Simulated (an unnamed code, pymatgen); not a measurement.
# Powder pattern of SnIrOs

Space group P-6m2 (no. 187), a = 4.4536 Å, c = 2.8275 Å.

```csv
site,atom,x,y,z
1e,Ir,2/3,1/3,0
1b,Os,0,0,1/2
1d,Sn,1/3,2/3,1/2
```

The structure is made up (other elements in a known structure type) and was relaxed with DFT (PBEsol) in that symmetry; it need not be stable.

Predict the lines for neutrons of λ = 1.594 Å (absorption by Ir left out), 5° to 90° (lines of intensity 1 or more), with no thermal factor.

| 2θ (°) | d (Å) | I | hkl |
| --- | --- | --- | --- |
| 23.851 | 3.8569 | 7.1 | 100 |
| 32.744 | 2.8275 | 2.6 | 001 |
| 40.914 | 2.2804 | 100.0 | 101 |
| 41.944 | 2.2268 | 95.8 | 110 |
| 48.822 | 1.9285 | 1.9 | 200 |
| 54.205 | 1.7494 | 6.5 | 111 |
| 60.034 | 1.5932 | 52.8 | 201 |
| 66.285 | 1.4578 | 2.4 | 210 |
| 68.630 | 1.4138 | 14.6 | 002 |
| 73.800 | 1.3274 | 2.1 | 102 |
| 75.919 | 1.2957 | 76.7 | 211 |
| 76.621 | 1.2856 | 38.0 | 300 |
| 83.789 | 1.1935 | 69.0 | 112 |
| 85.843 | 1.1703 | 3.6 | 301 |
| 88.695 | 1.1402 | 1.7 | 202 |

The strongest lines are 101 at 40.91°, 110 at 41.94° and 211 at 75.92°. Calculated with pymatgen: kinematic powder neutron diffraction, constant wavelength, bound coherent scattering lengths of natural elements, Lorentz factor 1/(sin² θ cos θ), nuclear scattering alone.

Intensity goes as |F|² × multiplicity × Lorentz factor, with F = Σ b exp(−B s²) × Σ exp 2πi(hx + ky + lz) over the elements, s = sin θ/λ (b in fm):

| hkl | s (Å⁻¹) | Ir: b·T × phase sum | Os: b·T × phase sum | Sn: b·T × phase sum | abs F | m | L | I |
| --- | --- | --- | --- | --- | --- | --- | --- | --- |
| 101 | 0.219 | 10.60 × (-0.50-0.87i) | 10.70 × (-1.00) | 6.22 × (0.50-0.87i) | 19.5 | 12 | 8.7 | 100.0 |
| 200 | 0.259 | 10.60 × (-0.50+0.87i) | 10.70 × (1.00) | 6.22 × (-0.50-0.87i) | 4.4 | 6 | 6.4 | 1.9 |
| 301 | 0.427 | 10.60 × (1.00) | 10.70 × (-1.00) | 6.22 × (-1.00) | 6.3 | 12 | 2.9 | 3.6 |

For 101, |F| is 71 % of what all atoms in phase would give; for 200 it is 16 %.

Wall times of the underlying runs (SnIrOs), all on 4 threads of Arm Neoverse V2, shared host:

| program | run | level | atoms | k-mesh | cutoff | wall time |
| --- | --- | --- | --- | --- | --- | --- |
| pymatgen | neutron powder pattern | – | – | – | – | 1.2 s |
| unnamed code | cell relaxation | PBEsol | 3 | 8×8×7 | 420 eV | 17 s |

[Logs are printed without paths, hosts, clocks, repeated set-up lines and the standing remarks that a program may print on its own settings, such as how far it seeks lower states.]

[A formula made up here can match a known compound.]
